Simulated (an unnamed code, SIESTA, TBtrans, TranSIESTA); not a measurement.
## 3 layers of BaO(001) between Ca(100) leads (relaxed at zero bias, lead layers held): electron transport

Which level of theory is enough for the transmission of 3 layers of BaO(001) between Ca(100) leads (relaxed at zero bias, lead layers held)? The current runs along the third cell vector; the first and last atoms are layers of the leads.

Program: SIESTA 5.4.2, the unnamed code, TranSIESTA 5.4.2 and TBtrans 5.4.2. Level of theory: PBE, numerical atomic orbitals (DZP), PseudoDojo norm-conserving files converted to PSML; other levels are named step by step, in the first sound run; inputs show where later runs differ. Results are calculated unless marked as measured.

## 1. The starting structure

The cell holds 19 atoms: 13 Ca, 3 O and 3 Ba. Cell: a = 3.903 Å, b = 3.903 Å, c = 43.520 Å, α = 90.0°, β = 90.0°, γ = 90.0°. Regions: left electrode layer, 4 atoms (4 Ca); scattering region, 11 atoms (5 Ca, 3 O and 3 Ba); right electrode layer, 4 atoms (4 Ca). The structure's axis is c.

## 2. Relaxation with the leads held

Contact distances set the coupling to the leads, so they are relaxed before any transport step; the lead layers are held so that they stay copies of the electrode cell.

Input file RELAX.fdf:

```
SystemLabel RELAX
NumberOfAtoms 19
NumberOfSpecies 3
%block ChemicalSpeciesLabel
  1 20 Ca
  2 8 O
  3 56 Ba
%endblock ChemicalSpeciesLabel
LatticeConstant 1.0 Ang
%block LatticeVectors
  3.903229 0.000000 0.000000
  0.000000 3.903229 0.000000
  0.000000 0.000000 43.520000
%endblock LatticeVectors
AtomicCoordinatesFormat Ang
%block AtomicCoordinatesAndAtomicSpecies
  0.000000 0.000000 1.380000 1
  1.951615 1.951615 4.140000 1
  0.000000 0.000000 6.900000 1
  1.951615 1.951615 9.660000 1
  0.000000 0.000000 12.420000 1
  1.951615 1.951615 15.180000 1
  1.951615 1.951615 17.580000 2
  0.000000 0.000000 17.580000 3
  0.000000 0.000000 20.380000 2
  1.951615 1.951615 20.380000 3
  1.951615 1.951615 23.180000 2
  0.000000 0.000000 23.180000 3
  1.951615 1.951615 25.580000 1
  0.000000 0.000000 28.340000 1
  1.951615 1.951615 31.100000 1
  0.000000 0.000000 33.860000 1
  1.951615 1.951615 36.620000 1
  0.000000 0.000000 39.380000 1
  1.951615 1.951615 42.140000 1
%endblock AtomicCoordinatesAndAtomicSpecies
XC.Functional GGA
XC.Authors PBE
PAO.BasisSize DZP
PAO.EnergyShift 0.01 Ry
PAO.SplitNorm 0.15
Mesh.Cutoff 300 Ry
ElectronicTemperature 800 K
Spin non-polarized
MaxSCFIterations 100
SCF.MustConverge false
SCF.DM.Tolerance 0.0002
SCF.H.Tolerance 0.002 eV
SCF.Mixer.Method Pulay
SCF.Mixer.Weight 0.05
SCF.Mixer.History 10
WriteMullikenPop 1
%block kgrid.MonkhorstPack
  8 0 0 0.0
  0 8 0 0.0
  0 0 2 0.0
%endblock kgrid.MonkhorstPack
Diag.ParallelOverK true
MD.TypeOfRun Broyden
MD.Steps 40
MD.MaxForceTol 0.05 eV/Ang
MD.MaxDispl 0.15 Ang
Geometry.Must.Converge false
WriteForces true
WriteMDXmol true
%block Geometry.Constraints
  atom [1 -- 4]
  atom [16 -- 19]
%endblock Geometry.Constraints
```

Command:

```bash
$ OMP_NUM_THREADS=1 mpirun -n 4 siesta RELAX.fdf > relax.out
```

What it wrote:

```text
[set-up: chosen lines alone; mixer, timer, moment and ruler lines and repeats of a warning are left out throughout]
                           *  WELCOME TO SIESTA  *
reinit: Reading from file RELAX.fdf
reinit: System Label: RELAX
Semicore shell(s) with  8 electrons included in the valence for Ca
Semicore shell(s) with  8 electrons included in the valence for Ba
%block PAO.Basis                 # Define Basis set
# WARNING: This information might be incomplete!
Ca                    4                    # Species label, number of l-shells
 n=3   0   1                         # n, l, Nzeta
   3.189
   1.000
 n=4   0   2                         # n, l, Nzeta
   8.412      6.393
   1.000      1.000
 n=3   1   1                         # n, l, Nzeta
   3.626
   1.000
 n=4   1   1                         # n, l, Nzeta
   8.412
   1.000
O                     2                    # Species label, number of l-shells
 n=2   0   2                         # n, l, Nzeta
   3.532      2.299
   1.000      1.000
 n=2   1   2 P   1                   # n, l, Nzeta, Polarization, NzetaPol
   4.300      2.782
   1.000      1.000
Ba                    4                    # Species label, number of l-shells
 n=5   0   1                         # n, l, Nzeta
   3.968
   1.000
 n=6   0   2                         # n, l, Nzeta
   9.372      7.261
   1.000      1.000
 n=5   1   1                         # n, l, Nzeta
   4.677
   1.000
 n=6   1   1                         # n, l, Nzeta
   9.372
   1.000
%endblock PAO.Basis
siesta: System type = bulk
initatomlists: Number of atoms, orbitals, and projectors:     19   183   327
redata: Spin configuration                          = none
redata: Mesh Cutoff                                 =   300.0000 Ry
redata: Max. number of SCF Iter                     =      100
Total number of electrons:   178.000000
siesta: k-grid: Number of k-points = 77
  [ 1 -- 4 ]
  [ 16 -- 19 ]
                        Begin Broyden opt. move =      0
Attempting to read DM from file... Failed...
InitMesh: MESH = 48 x 48 x 480 = 1105920
InitMesh: Mesh cutoff (required, used) =   300.000   336.207 Ry
[...]
iscf     Eharris(eV)        E_KS(eV)     FreeEng(eV)     dDmax    Ef(eV) dHmax(eV)
   scf:    1   -17208.373539   -17298.975892   -17299.116496  1.253079 -3.060703 30.827533
   scf:    2   -17178.711359   -17268.832445   -17268.975800  0.665075 -3.161864 45.087833
   scf:    3   -17244.201865   -17297.959592   -17298.098209  0.764247 -3.088537 31.505955
   scf:    4   -17318.229156   -17311.883359   -17312.017190  0.213002 -3.143652 12.088985
   scf:    5   -17319.316982   -17316.774993   -17316.906630  0.334202 -3.189395  3.183813
   scf:    6   -17317.388507   -17317.176037   -17317.308798  0.103111 -3.174824  3.232024
   scf:    7   -17317.240921   -17317.217426   -17317.350470  0.015309 -3.170710  2.825969
   scf:    8   -17317.292003   -17317.339982   -17317.475396  0.069298 -3.138284  1.756795
   scf:    9   -17317.447162   -17317.405809   -17317.541691  0.042769 -3.130878  1.328541
   scf:   10   -17317.412843   -17317.424365   -17317.561562  0.050854 -3.125014  2.101668
   scf:   11   -17317.487751   -17317.459400   -17317.596039  0.014273 -3.132919  1.481153
   scf:   12   -17317.426804   -17317.444188   -17317.581185  0.009228 -3.127620  1.735037
[... 293 or more further cycles, with the geometry moves between them ...]
   scf:    4   -17319.548836   -17317.349936   -17317.482037  0.121236 -3.237267  5.533306
   scf:    5   -17317.580823   -17317.479166   -17317.610884  0.014103 -3.237203  4.919170
   scf:    6   -17317.949262   -17317.748937   -17317.879398  0.022153 -3.235793  2.838327
   scf:    7   -17317.882901   -17317.822200   -17317.952175  0.011645 -3.233842  1.994945
   scf:    8   -17317.893936   -17317.861915   -17317.991540  0.009507 -3.231561  1.337781
   scf:    9   -17317.893862   -17317.879557   -17318.008979  0.006660 -3.228306  0.909462
   scf:   10   -17317.899215   -17317.892078   -17318.021238  0.006221 -3.226777  0.330918
mix: Pulay -- inversion failed, > SVD [rank/size] 4 / 9
   scf:   11   -17317.888790   -17317.890551   -17318.019772  0.001217 -3.226292  0.455170
   scf:   12   -17317.895473   -17317.893493   -17318.022627  0.002929 -3.224156  0.233062
   scf:   13   -17317.893118   -17317.894321   -17318.023289  0.004171 -3.223408  0.126738
   scf:   14   -17317.894454   -17317.894505   -17318.023531  0.001372 -3.223305  0.001702
   scf:   15   -17317.894505   -17317.894505   -17318.023531  0.000015 -3.223317  0.000806
SCF Convergence by DM+H criterion
max |DM_out - DM_in|         :     0.0000153171
max |H_out - H_in|      (eV) :     0.0008059509
SCF cycle converged after 15 iterations
[...]
siesta: E_KS(eV) =           -17317.8945
[...]
Max    0.028963    constrained
[...]
outcoor: Relaxed atomic coordinates (Ang):
[...]
siesta: Final energy (eV):
siesta:  Band Struct. =   -4280.694071
siesta:       Kinetic =    6038.563753
siesta:       Hartree =    8664.035940
siesta:         Edftu =       0.000000
siesta:       Eso     =       0.000000
siesta:    Ext. field =       0.000000
siesta:         Exch. =   -3214.006295
siesta:         Corr. =    -242.418989
siesta:     Bulk bias =       0.000000
siesta:   Exch.-corr. =   -3456.425283
siesta:  Ion-electron =  -24417.520754
siesta:       Ion-ion =   -4146.548161
siesta:       Ekinion =       0.000000
siesta: D3 dispersion =       0.000000
siesta:         Total =  -17317.894505
siesta:         Fermi =      -3.223317
siesta: Atomic forces (eV/Ang):
siesta:      1    0.000001    0.000001   -0.007508
siesta:      2   -0.000001   -0.000001    0.013408
siesta:      3    0.000001    0.000001    0.003702
siesta:      4   -0.000001   -0.000001   -0.197071
siesta:      5    0.000000    0.000000    0.006290
siesta:      6    0.000001    0.000001    0.012029
siesta:      7    0.000000    0.000001    0.002537
siesta:      8   -0.000000   -0.000001    0.015120
siesta:      9    0.000000    0.000001   -0.002077
siesta:     10    0.000001    0.000001    0.006965
siesta:     11    0.000001    0.000001   -0.010473
siesta:     12    0.000000    0.000000   -0.004663
siesta:     13   -0.000001   -0.000000    0.028963
siesta:     14    0.000000    0.000000    0.020895
siesta:     15    0.000000    0.000000    0.008958
siesta:     16    0.000001    0.000001    0.113158
siesta:     17   -0.000001   -0.000001   -0.019339
siesta:     18    0.000001    0.000001    0.010192
siesta:     19   -0.000001   -0.000001   -0.001278
siesta: ----------------------------------------
siesta:    Tot    0.000003    0.000003   -0.000193
[...]
WARNING: BASIS_ENTHALPY and BASIS_HARRIS_ENTHALPY files are deprecated. They will be removed in future releases.
[...]
Mulliken Atomic Populations:
Atom #   charge [q] valence [e]  Species
     1     0.002728    9.997272  Ca
     2     0.003369    9.996631  Ca
     3     0.011276    9.988724  Ca
     4     0.011357    9.988643  Ca
     5     0.077557    9.922443  Ca
     6    -0.285200   10.285200  Ca
     7    -0.929036    6.929036  O
     8     1.106740    8.893260  Ba
     9    -1.016036    7.016036  O
    10     1.015671    8.984329  Ba
    11    -0.928511    6.928511  O
    12     1.106419    8.893581  Ba
    13    -0.284380   10.284380  Ca
    14     0.086391    9.913609  Ca
    15     0.006533    9.993467  Ca
    16     0.004265    9.995735  Ca
    17     0.007572    9.992428  Ca
    18     0.002840    9.997160  Ca
    19     0.000444    9.999556  Ca
--------------------
 Total     0.000000
[...]
Job completed
Job completed
```

Elapsed: 8.6 min, on 4 MPI ranks of Arm Neoverse V1, shared host; peak memory 1.2 GiB.

The steps of the relaxation:

```
step  energy less that of the first step (eV)
   1                                   0.0000
   2                                  -0.1035
   3                                  -0.3027
   4                                  -0.3020
   5                                  -0.3445
   6                                  -0.3402
   7                                  -0.3774
   8                                  -0.3136
   9                                  -0.3937
  10                                  -0.3927
  11                                  -0.3939
  12                                  -0.3947
  13                                  -0.3953
  14                                  -0.3953
```

The atoms that moved most (Å):

```
atom     dx     dy      dz  length
Ca13  0.000  0.000   0.324   0.324
 Ca6  0.000  0.000  -0.323   0.323
Ca14  0.000  0.000   0.151   0.151
 Ca5  0.000  0.000  -0.125   0.125
Ca15  0.000  0.000   0.063   0.063
 Ba8  0.000  0.000  -0.051   0.051
Ba12  0.000  0.000   0.049   0.049
 O11  0.000  0.000   0.037   0.037
```

The relaxed structure:

```cif
data_structure
_symmetry_space_group_name_H-M 'P 1'
_symmetry_Int_Tables_number 1
_cell_length_a 3.9032
_cell_length_b 3.9032
_cell_length_c 43.5200
_cell_angle_alpha 90.000
_cell_angle_beta 90.000
_cell_angle_gamma 90.000
_cell_volume 663.04
loop_
_atom_site_label
_atom_site_type_symbol
_atom_site_fract_x
_atom_site_fract_y
_atom_site_fract_z
_atom_site_occupancy
Ca1 Ca 0.00000 0.00000 0.03171 1
Ca2 Ca 0.50000 0.50000 0.09513 1
Ca3 Ca 0.00000 0.00000 0.15855 1
Ca4 Ca 0.50000 0.50000 0.22197 1
Ca5 Ca 0.00000 0.00000 0.28251 1
Ca6 Ca 0.50000 0.50000 0.34139 1
O7 O 0.50000 0.50000 0.40313 1
Ba8 Ba 0.00000 0.00000 0.40278 1
O9 O 0.00000 0.00000 0.46832 1
Ba10 Ba 0.50000 0.50000 0.46827 1
O11 O 0.50000 0.50000 0.53347 1
Ba12 Ba 0.00000 0.00000 0.53376 1
Ca13 Ca 0.50000 0.50000 0.59522 1
Ca14 Ca 0.00000 0.00000 0.65467 1
Ca15 Ca 0.50000 0.50000 0.71607 1
Ca16 Ca 0.00000 0.00000 0.77803 1
Ca17 Ca 0.50000 0.50000 0.84145 1
Ca18 Ca 0.00000 0.00000 0.90487 1
Ca19 Ca 0.50000 0.50000 0.96829 1
```

Numbers from this step:

- free energy: -17318.0235 eV
- Fermi energy: -3.223 eV
- orbitals: 183
- largest force component on a free atom: 0.02896 eV/Å
- geometry steps: 15

The path lists 14 of the run's 15 geometries; the energy of the last one is missing from the table. From the first geometry to the last the energy changes by -0.396 eV.

(Continued in part 2 of 6.)

[Logs are printed without paths, hosts, clocks, repeated set-up lines and the standing remarks that a program may print on its own settings, such as how far it seeks lower states.]

[Hosts, paths, dates, database ids (printed as entryN), source tags and the programs' standing remarks are cut or masked in the printed files.]

[The hand estimate by Mott's formula is printed only where it lies within 25 % of the full integral.]
